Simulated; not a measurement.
# Simulated STM of W(100)-(3x1) missing row

Wanted: filled- and empty-state images of W(100)-(3x1) missing row.

Calculated with an electronic-structure code; plane-wave DFT, PBE, built-in PAW, in the first sound run; inputs show where later runs differ.

**1. The structure**

The cell holds 14 atoms: 14 W. Cell: a = 9.480 Å, b = 3.160 Å, c = 23.320 Å, α = 90.0°, β = 90.0°, γ = 90.0°. Vacuum lies along c.

**2. Relaxation**

The structure is relaxed first, because levels and dipoles at a surface follow the positions of the outer atoms.

input.yaml reads:

```yaml
crystal:
  lattice:
    - [9.48, 0.0, 0.0]
    - [0.0, 3.16, 0.0]
    - [0.0, 0.0, 23.32]
  atoms:
    - { symbol: W, position: [0.0, 0.0, 0.3644939966] }
    - { symbol: W, position: [0.33333333, 0.0, 0.3644939966] }
    - { symbol: W, position: [0.66666667, 0.0, 0.3644939966] }
    - { symbol: W, position: [0.16666667, 0.5, 0.4322469983] }
    - { symbol: W, position: [0.5, 0.5, 0.4322469983] }
    - { symbol: W, position: [0.83333333, 0.5, 0.4322469983] }
    - { symbol: W, position: [0.0, 0.0, 0.5] }
    - { symbol: W, position: [0.33333333, 0.0, 0.5] }
    - { symbol: W, position: [0.66666667, 0.0, 0.5] }
    - { symbol: W, position: [0.16666667, 0.5, 0.5677530017] }
    - { symbol: W, position: [0.5, 0.5, 0.5677530017] }
    - { symbol: W, position: [0.83333333, 0.5, 0.5677530017] }
    - { symbol: W, position: [0.0, 0.0, 0.6355060034] }
    - { symbol: W, position: [0.33333333, 0.0, 0.6355060034] }
kpoints:
  mp_grid: { grid: [3, 9, 1] }
hamiltonian:
  xc: pbe
scf:
  occupations: { method: fermi_dirac, width: 0.1 }
  convergence: { dr2_threshold: 1.0e-08 }
efield:
  axis: 3
  dipole_correction: true
  ramp_position: 0.97
  ramp_width: 0.06
relax:
  f_tol: 0.015
  max_steps: 90
  constraints: [{ sites: [0, 1, 2, 3, 4, 5] }]
output:
  write_potential: true
  write_density: true
  volumetric_format: npy
```

The run is started by

```console
$ dft run input.yaml --threads 4 --pin off --max-ram 12288MiB --backend cpu --events-out ev --progress --plain --runs-dir out
```

Numbers of over 12 decimals in the logs are rounded to 6 here.

The log of the run:

```text
Engine: dft, x86_64-unknown-linux-gnu
Pseudopotentials: kind: paw
Pseudopotential: W, paw, valence charge 14, recommended cutoff 420 eV (normal), W.paw
Functional definition: PBE
  parameter kappa = 0.804
  parameter beta = 0.066725
  exchange = pbe_x(kappa = kappa, mu = beta*pi^2/3)
  correlation = pbe_c(beta = beta)
Crystal: 14 atoms, lattice volume = 698.593 Å³
Basis set: ecut = 420 eV, 13697 PW (Γ), exchange–correlation on 128×48×320 points (8 copies of the dense FFT grid, shifted against one another)
Bands: 118, of which v1, the nominal top of the filled ones, is band 98 counted from 1 (97 counted from 0)
Symmetry: 4 space group operations
Space group: Pmm2 (ITA 25), of the structure as read, at distance tolerance 8.9e-5 Å
k-points: 10 of 27
Non-local potential: W, projectors of the file, l = 0: 3, l = 1: 2, l = 2: 2, l = 3: 1
PAW form: soft (Blöchl's): semilocal exchange-correlation on the pseudo side does not see the compensation charge
PAW one-centre angular grid: W, 590 points (default); XC on 64 Gauss nodes
Initial density: superposition of atomic densities (neutral atoms: chi_scale 0, normalization atom), corrected by the library's trained network
Initial wavefunctions: pseudopotential atomic-orbital guess
Functional: x = pbe(κ = 0.804, μ = 0.219515), c = pbe(β = 0.066725)
SCF iter   1: F=—  HF=-145371.996165 eV  |F-HF|=—  |Δ(HF+E_count)|=         —  Δρ=5.89e-3  dr2=2.14e0  ethr=1.77e-3  p=0.019 e·Å  D=4.85e-3 V/Å  ΔV_dip=-0.11 eV  dr2_dipole=3.68e-1  V_vac-E_F(+/−)=4.28/4.39 eV  ⟨swp⟩=10.2  Hψ=5790  notcnv=0
efield: sawtooth ramp at fractional position 0.9700 (set: `efield.ramp_position`, or a place that a band, a saddle search or an elastic batch's reference lends), width 0.0600; the density the first Hamiltonian is built on has a dipole p = 0.019 e·Å; the dipole correction subtracts the counter field D = 4.85e-3 V/Å, which shifts the + side's vacuum level by -0.11 eV against the − side's; the planar-averaged density in the ramp window peaks in size at 2.1e-5 e/Å³
preconditioner: auto → LDOS  [metal: Δε(μ)=0.010 eV  Ē_g=4.167 eV  σ=0.100 eV  W_gap=0.02  n_scr=120 (ndim 8)  ℏωp=12.9 eV  f_vac=0.578  D(μ)=14.33/eV (n_scr^D=62)  β→1.0]
SCF iter   2: F=—  HF=-145371.921839 eV  |F-HF|=—  |Δ(HF+E_count)|=   7.43e-2  Δρ=2.99e-3  dr2=2.84e-1  ethr=1.09e-3  p=0.024 e·Å  D=6.23e-3 V/Å  ΔV_dip=-0.15 eV  dr2_dipole=2.51e-2  V_vac-E_F(+/−)=4.09/4.23 eV  ⟨swp⟩=2.9  Hψ=1670  notcnv=0
SCF iter   3: F=—  HF=-145371.908295 eV  |F-HF|=—  |Δ(HF+E_count)|=   1.35e-2  Δρ=1.02e-3  dr2=2.20e-2  ethr=1.45e-4  p=0.021 e·Å  D=5.37e-3 V/Å  ΔV_dip=-0.13 eV  dr2_dipole=2.20e-5  V_vac-E_F(+/−)=4.12/4.25 eV  ⟨swp⟩=2.0  Hψ=1753  notcnv=0
SCF iter   4: F=—  HF=-145371.906996 eV  |F-HF|=—  |Δ(HF+E_count)|=   1.30e-3  Δρ=3.12e-4  dr2=1.35e-3  ethr=1.12e-5  p=0.019 e·Å  D=4.97e-3 V/Å  ΔV_dip=-0.12 eV  dr2_dipole=8.37e-6  V_vac-E_F(+/−)=4.11/4.23 eV  ⟨swp⟩=2.1  Hψ=1607  notcnv=0
SCF iter   5: F=—  HF=-145371.907187 eV  |F-HF|=—  |Δ(HF+E_count)|=   1.92e-4  Δρ=1.16e-4  dr2=1.65e-4  ethr=6.89e-7  p=0.018 e·Å  D=4.60e-3 V/Å  ΔV_dip=-0.11 eV  dr2_dipole=9.80e-8  V_vac-E_F(+/−)=4.11/4.22 eV  ⟨swp⟩=3.0  Hψ=1837  notcnv=0
SCF iter   6: F=—  HF=-145371.907241 eV  |F-HF|=—  |Δ(HF+E_count)|=   5.36e-5  Δρ=3.40e-5  dr2=1.19e-5  ethr=8.43e-8  p=0.017 e·Å  D=4.46e-3 V/Å  ΔV_dip=-0.10 eV  dr2_dipole=1.16e-6  V_vac-E_F(+/−)=4.11/4.21 eV  ⟨swp⟩=2.0  Hψ=1624  notcnv=0
SCF iter   7: F=—  HF=-145371.907513 eV  |F-HF|=—  |Δ(HF+E_count)|=   2.72e-4  Δρ=1.21e-5  dr2=2.12e-6  ethr=6.06e-9  p=0.017 e·Å  D=4.38e-3 V/Å  ΔV_dip=-0.10 eV  dr2_dipole=1.34e-11  V_vac-E_F(+/−)=4.11/4.21 eV  ⟨swp⟩=3.6  Hψ=2501  notcnv=0
SCF iter   8: F=—  HF=-145371.907514 eV  |F-HF|=—  |Δ(HF+E_count)|=   1.27e-6  Δρ=3.56e-6  dr2=1.80e-7  ethr=1.08e-9  p=0.017 e·Å  D=4.35e-3 V/Å  ΔV_dip=-0.10 eV  dr2_dipole=4.02e-9  V_vac-E_F(+/−)=4.11/4.21 eV  ⟨swp⟩=2.0  Hψ=1612  notcnv=0
SCF iter   9: F=—  HF=-145371.907515 eV  |F-HF|=—  |Δ(HF+E_count)|=   2.08e-7  Δρ=1.33e-6  dr2=2.57e-8  ethr=9.18e-11  p=0.017 e·Å  D=4.34e-3 V/Å  ΔV_dip=-0.10 eV  dr2_dipole=5.21e-11  V_vac-E_F(+/−)=4.11/4.21 eV  ⟨swp⟩=2.8  Hψ=2051  notcnv=0
SCF iter  10: F=-145371.907515 eV  HF=-145371.907515 eV  |F-HF|=1.72e-9  |Δ(HF+E_count)|=   4.20e-8  Δρ=5.14e-7  dr2=4.84e-9  ethr=5.10e-12  p=0.017 e·Å  D=4.34e-3 V/Å  ΔV_dip=-0.10 eV  dr2_dipole=9.40e-13  V_vac-E_F(+/−)=4.11/4.21 eV  ⟨swp⟩=11.0  Hψ=8859  notcnv=0
SCF 1 converged in 10 iterations: F = -145371.907515 eV  dr2 = 4.84e-9
  greatest PAW one-centre occupation: 1.000 electrons in one spin orbital (limit 2), on the W atom at site 13 (counted from 0), in its partial waves of l = 0
relax step   1: F+E_penalty+E_count = -145371.90751464 eV  Δ(F+E_penalty+E_count) = +0.000e0 eV  max|allowed force component| = 2.054e0 eV/Å  Δτ_max = 0.0000 Å  (10 SCF iters, accepted)
Initial density: handed on by an earlier stage of this run
Initial wavefunctions: those handed on with the density
iter 1 solved again at ethr=2.97e-3 eV; its pass at ethr=3.10e-3 eV (dr2=5.82e0 eV) is discarded
SCF iter   1: F=—  HF=-145372.415464 eV  |F-HF|=—  |Δ(HF+E_count)|=         —  Δρ=1.12e-2  dr2=6.04e0  ethr=2.97e-3  p=0.017 e·Å  D=4.34e-3 V/Å  ΔV_dip=-0.10 eV  dr2_dipole=1.41e0  V_vac-E_F(+/−)=4.12/4.22 eV  ⟨swp⟩=1.0  Hψ=4505  notcnv=0
efield: sawtooth ramp at fractional position 0.9700 (set: `efield.ramp_position`, or a place that a band, a saddle search or an elastic batch's reference lends), width 0.0600; the density the first Hamiltonian is built on has a dipole p = 0.017 e·Å; the dipole correction subtracts the counter field D = 4.34e-3 V/Å, which shifts the + side's vacuum level by -0.10 eV against the − side's; the planar-averaged density in the ramp window peaks in size at 2.2e-6 e/Å³
preconditioner: auto → LDOS  [metal: Δε(μ)=0.020 eV  Ē_g=4.271 eV  σ=0.100 eV  W_gap=0.05  n_scr=120 (ndim 8)  ℏωp=12.9 eV  f_vac=0.585  D(μ)=14.56/eV (n_scr^D=62)  β→1.0]
SCF iter   2: F=—  HF=-145372.270660 eV  |F-HF|=—  |Δ(HF+E_count)|=   1.45e-1  Δρ=5.64e-3  dr2=1.03e0  ethr=2.97e-3  p=0.033 e·Å  D=8.50e-3 V/Å  ΔV_dip=-0.20 eV  dr2_dipole=1.08e-2  V_vac-E_F(+/−)=4.00/4.20 eV  ⟨swp⟩=3.0  Hψ=2898  notcnv=0
SCF iter   3: F=—  HF=-145372.151551 eV  |F-HF|=—  |Δ(HF+E_count)|=   1.19e-1  Δρ=1.80e-3  dr2=9.18e-2  ethr=5.24e-4  p=0.015 e·Å  D=3.98e-3 V/Å  ΔV_dip=-0.09 eV  dr2_dipole=4.85e-4  V_vac-E_F(+/−)=4.11/4.21 eV  ⟨swp⟩=3.3  Hψ=2207  notcnv=0
[...]
SCF iter  10: F=-145372.364200 eV  HF=-145372.364200 eV  |F-HF|=3.75e-9  |Δ(HF+E_count)|=   2.52e-8  Δρ=4.26e-7  dr2=2.76e-9  ethr=5.10e-12  p=0.020 e·Å  D=5.09e-3 V/Å  ΔV_dip=-0.12 eV  dr2_dipole=9.03e-12  V_vac-E_F(+/−)=4.10/4.22 eV  ⟨swp⟩=8.6  Hψ=9000  notcnv=0
SCF 3 converged in 10 iterations: F = -145372.364200 eV  dr2 = 2.76e-9
  greatest PAW one-centre occupation: 1.000 electrons in one spin orbital (limit 2), on the W atom at site 2 (counted from 0), in its partial waves of l = 0
relax step   3: F+E_penalty+E_count = -145372.36420035 eV  Δ(F+E_penalty+E_count) = -2.265e-1 eV  max|allowed force component| = 2.690e-1 eV/Å  Δτ_max = 0.0957 Å  (10 SCF iters, accepted)
[...]
relax step   4: F+E_penalty+E_count = -145372.37387760 eV  Δ(F+E_penalty+E_count) = -9.677e-3 eV  max|allowed force component| = 1.476e-1 eV/Å  Δτ_max = 0.0399 Å  (9 SCF iters, accepted)
[...]
relax step   5: F+E_penalty+E_count = -145372.37946748 eV  Δ(F+E_penalty+E_count) = -5.590e-3 eV  max|allowed force component| = 8.359e-2 eV/Å  Δτ_max = 0.0355 Å  (9 SCF iters, accepted)
[...]
relax step   6: F+E_penalty+E_count = -145372.37993503 eV  Δ(F+E_penalty+E_count) = -4.675e-4 eV  max|allowed force component| = 1.788e-2 eV/Å  Δτ_max = 0.0050 Å  (7 SCF iters, accepted)
SCF iter   1: F=—  HF=-145372.379661 eV  |F-HF|=—  |Δ(HF+E_count)|=         —  Δρ=7.18e-5  dr2=5.31e-5  ethr=1.06e-6  p=0.025 e·Å  D=6.42e-3 V/Å  ΔV_dip=-0.15 eV  dr2_dipole=9.49e-10  V_vac-E_F(+/−)=4.07/4.21 eV  ⟨swp⟩=2.0  Hψ=1767  notcnv=0
efield: sawtooth ramp at fractional position 0.9700 (set: `efield.ramp_position`, or a place that a band, a saddle search or an elastic batch's reference lends), width 0.0600; the density the first Hamiltonian is built on has a dipole p = 0.025 e·Å; the dipole correction subtracts the counter field D = 6.42e-3 V/Å, which shifts the + side's vacuum level by -0.15 eV against the − side's; the planar-averaged density in the ramp window peaks in size at 5.4e-7 e/Å³
preconditioner: auto → LDOS  [metal: Δε(μ)=0.004 eV  Ē_g=4.228 eV  σ=0.100 eV  W_gap=0.01  n_scr=120 (ndim 8)  ℏωp=12.9 eV  f_vac=0.583  D(μ)=13.78/eV (n_scr^D=58)  β→1.0]
SCF iter   2: F=—  HF=-145372.379601 eV  |F-HF|=—  |Δ(HF+E_count)|=   5.92e-5  Δρ=4.41e-5  dr2=4.45e-5  ethr=2.71e-8  p=0.025 e·Å  D=6.39e-3 V/Å  ΔV_dip=-0.15 eV  dr2_dipole=1.68e-6  V_vac-E_F(+/−)=4.07/4.21 eV  ⟨swp⟩=3.5  Hψ=2474  notcnv=0
SCF iter   3: F=—  HF=-145372.379600 eV  |F-HF|=—  |Δ(HF+E_count)|=   1.43e-6  Δρ=8.86e-6  dr2=1.36e-6  ethr=2.27e-8  p=0.025 e·Å  D=6.40e-3 V/Å  ΔV_dip=-0.15 eV  dr2_dipole=4.49e-9  V_vac-E_F(+/−)=4.07/4.21 eV  ⟨swp⟩=2.0  Hψ=1614  notcnv=0
SCF iter   4: F=—  HF=-145372.379973 eV  |F-HF|=—  |Δ(HF+E_count)|=   3.73e-4  Δρ=2.23e-6  dr2=7.51e-8  ethr=6.95e-10  p=0.025 e·Å  D=6.40e-3 V/Å  ΔV_dip=-0.15 eV  dr2_dipole=4.95e-13  V_vac-E_F(+/−)=4.07/4.21 eV  ⟨swp⟩=2.4  Hψ=1860  notcnv=0
SCF iter   5: F=-145372.379973 eV  HF=-145372.379973 eV  |F-HF|=7.97e-9  |Δ(HF+E_count)|=   2.22e-8  Δρ=7.13e-7  dr2=5.17e-9  ethr=5.10e-12  p=0.025 e·Å  D=6.40e-3 V/Å  ΔV_dip=-0.15 eV  dr2_dipole=4.79e-11  V_vac-E_F(+/−)=4.07/4.21 eV  ⟨swp⟩=11.4  Hψ=9190  notcnv=0
SCF 7 converged in 5 iterations: F = -145372.379973 eV  dr2 = 5.17e-9
relax step   7: F+E_penalty+E_count = -145372.37997298 eV  Δ(F+E_penalty+E_count) = -3.795e-5 eV  max|allowed force component| = 2.374e-3 eV/Å  Δτ_max = 0.0014 Å  (5 SCF iters, accepted)
NSCF: frozen V_eff on 10 k-points
the band table was solved once a step of the walk had ended and its energy, with any forces and stress, was formed, with the checks that follow a solve (5387 applications of the Hamiltonian). They found nothing against the state; the energy, forces and stress were not computed again (output.eigenvalues in the input reference)
WARN: The output density's exchange-correlation potential varies sharply where the density is thin. Do not read a vacuum level from v_tot or v_xc, or from such a field of the output density. On a cell that repeats whose density bears no net charge and no dipole along the vacuum's axis use v_es (v_loc + v_h of the components); under efield.dipole_correction with no amplitude use v_es + v_field, which holds any externa [...]
SCF converged after 5 iterations
Free energy (F): -145372.379973 eV
Harris-Foulkes:  -145372.379973 eV  (|F-HF|=7.97e-9)
Internal energy: -145371.926060 eV  (E = F + TS)
E sigma→0 (E₀):  -145372.153017 eV
Entropy (-TS):   -0.453913 eV (-32.422 meV/atom)
Fermi energy:    4.412026 eV
Dipole field:    D = 0.006391 V/Å  (p = 0.024674 e·Å, saw-weighted, corrected)
Work function:   Φ+ = 4.0654 eV   Φ− = 4.2145 eV
Levels:          The Fermi level and band energies are counted from a zero that moves with the ramp; work functions are not
--- Per-component energies (eV) ---
  E_band       = -4645.692381
  E_kinetic    = 6266.155155
  E_local      = -218695.351046  (includes V_loc(G=0)·N_el)
  E_nonlocal   = 23.307449
  E_hartree    = 106411.987446
  E_xc         = -3714.866613
  E_vxc        = -3313.640334  (∫ρ·V_xc dr)
  E_paw        = -119876.183887  (= ΣΔE_a)
  E_vpaw       = -1750.419194  (= ΣTr[D̂ρ^β])
  E_aug_tail   = -0.000820  (compensation charges beyond the density's cutoff)
  E_efield     = 0.000079  (sawtooth field / dipole correction)
  E_vefield    = 0.292990  (∫n·V_field dr)
  E_ewald      = 84213.026176
  E_smearing   = -0.453913  (= −TS)
  E_closure    = -0.000000  (closes the sum)
  Σ components = -145372.379973   (vs F -145372.379973, Δ=0.00e0)
--- Forces (eV/Å), atoms counted from 1 ---
  atom   1  W      0.03186998     0.00000000     1.32656946
  atom   2  W     -0.03186998     0.00000000     1.32656946
  atom   3  W      0.00000000     0.00000000     1.34896174
  atom   4  W      0.00000000     0.00000000    -1.37222020
  atom   5  W      0.26498990     0.00000000    -1.31661186
  atom   6  W     -0.26498990     0.00000000    -1.31661186
  atom   7  W      0.00208341     0.00000000     0.00032629
  atom   8  W     -0.00208341     0.00000000     0.00032629
  atom   9  W      0.00000000     0.00000000     0.00237378
  atom  10  W      0.00000000     0.00000000     0.00057798
  atom  11  W      0.00147961     0.00000000     0.00163842
  atom  12  W     -0.00147961     0.00000000     0.00163842
  atom  13  W      0.00177629     0.00000000    -0.00178393
  atom  14  W     -0.00177629     0.00000000    -0.00178393
  max |Σ_I F_I| component: 3.00e-5 eV/Å
--- Band table (eV; the first three rows and the last of 10) ---
  k-point 0: bands = [... 94 lower, 4.0075, 4.0165, 4.0419, 4.1126, 4.2413, 4.4288, 4.6601, 4.7357, ... 16 higher]
  k-point 1: bands = [... 94 lower, 3.9130, 3.9710, 4.1195, 4.2041, 4.2829, 4.3728, 4.6159, 4.7284, ... 16 higher]
  k-point 2: bands = [... 94 lower, 3.7029, 3.8766, 4.2126, 4.3150, 4.3410, 4.3858, 4.6554, 4.9414, ... 16 higher]
  k-point 9: bands = [... 94 lower, 4.1273, 4.3529, 4.4157, 4.6267, 4.8824, 5.0837, 5.2883, 5.5833, ... 16 higher]
--- Relaxed structure (7 steps of the walk, 7 accepted, 0 SCFs on fresh bases) ---
  F+E_penalty+E_count = -145372.37997298 eV   max|allowed force component| = 2.374e-3 eV/Å
  atoms:
    - { symbol: W, position: [1.6666666697544891e-9, 0.0, 0.364494] }
    - { symbol: W, position: [0.333333, 0.0, 0.364494] }
    - { symbol: W, position: [0.666667, 0.0, 0.364494] }
    - { symbol: W, position: [0.166667, 0.500000, 0.432247] }
    - { symbol: W, position: [0.500000, 0.500000, 0.432247] }
    - { symbol: W, position: [0.833333, 0.500000, 0.432247] }
    - { symbol: W, position: [-0.00124128, 0.0, 0.499953] }
    - { symbol: W, position: [0.334575, 0.0, 0.499953] }
    - { symbol: W, position: [0.666667, 0.0, 0.502189] }
    - { symbol: W, position: [0.166667, 0.500000, 0.569562] }
    - { symbol: W, position: [0.497376, 0.500000, 0.569858] }
    - { symbol: W, position: [0.835957, 0.500000, 0.569858] }
    - { symbol: W, position: [-0.0025323, 0.0, 0.629032] }
    - { symbol: W, position: [0.335866, 0.0, 0.629032] }
```

Run time: 1.8 min. Hardware: 4 threads of Intel Xeon Platinum 8488C (Sapphire Rapids), shared host; peak memory 2 GiB.

Relaxation path:

| step | energy less that of the first step (eV) | largest force component (eV/Å) |
| --- | --- | --- |
| 1 | 0.0000 | 2.0541 |
| 2 | -0.2301 | 2.0963 |
| 3 | -0.4567 | 0.2690 |
| 4 | -0.4664 | 0.1476 |
| 5 | -0.4720 | 0.0836 |
| 6 | -0.4724 | 0.0179 |
| 7 | -0.4725 | 0.0024 |

The run keeps the 4 symmetry operations that it works with, so distortions that break them were not tested.

The atoms that moved most (Å):

| atom | dx | dy | dz | length |
| --- | --- | --- | --- | --- |
| W14 | 0.024 | 0.000 | -0.151 | 0.153 |
| W13 | -0.024 | 0.000 | -0.151 | 0.153 |
| W12 | 0.025 | 0.000 | 0.049 | 0.055 |
| W11 | -0.025 | 0.000 | 0.049 | 0.055 |
| W9 | 0.000 | 0.000 | 0.051 | 0.051 |
| W10 | 0.000 | 0.000 | 0.042 | 0.042 |
| W8 | 0.012 | 0.000 | -0.001 | 0.012 |
| W7 | -0.012 | 0.000 | -0.001 | 0.012 |

Final coordinates:

```cif
data_structure
_symmetry_space_group_name_H-M 'P 1'
_symmetry_Int_Tables_number 1
_cell_length_a 9.4800
_cell_length_b 3.1600
_cell_length_c 23.3200
_cell_angle_alpha 90.000
_cell_angle_beta 90.000
_cell_angle_gamma 90.000
_cell_volume 698.59
loop_
_atom_site_label
_atom_site_type_symbol
_atom_site_fract_x
_atom_site_fract_y
_atom_site_fract_z
_atom_site_occupancy
W1 W 0.00000 0.00000 0.36449 1
W2 W 0.33333 0.00000 0.36449 1
W3 W 0.66667 0.00000 0.36449 1
W4 W 0.16667 0.50000 0.43225 1
W5 W 0.50000 0.50000 0.43225 1
W6 W 0.83333 0.50000 0.43225 1
W7 W 0.99876 0.00000 0.49995 1
W8 W 0.33457 0.00000 0.49995 1
W9 W 0.66667 0.00000 0.50219 1
W10 W 0.16667 0.50000 0.56956 1
W11 W 0.49738 0.50000 0.56986 1
W12 W 0.83596 0.50000 0.56986 1
W13 W 0.99747 0.00000 0.62903 1
W14 W 0.33587 0.00000 0.62903 1
```

Numbers from this step:

| Quantity | Value |
| --- | --- |
| energy at zero smearing | -145372.1530 eV |
| work function, upper face | 4.065 eV |
| work function, lower face | 4.214 eV |
| dipole along the normal | 0.02467 e·Å |
| step between the vacuum levels | -0.1490 eV |

The relaxation took 7 steps and lowered the energy by 0.47 eV; the largest force on the free atoms ends at 0.0024 eV/Å.

The work function of the upper face is 4.07 eV.

(Part 1 of 3 ends here.)

[Logs are printed without paths, hosts, clocks, repeated set-up lines and the standing remarks that a program may print on its own settings, such as how far it seeks lower states.]

[Hosts, paths, dates, database ids (printed as entryN), source tags and the programs' standing remarks are cut or masked in the printed files.]
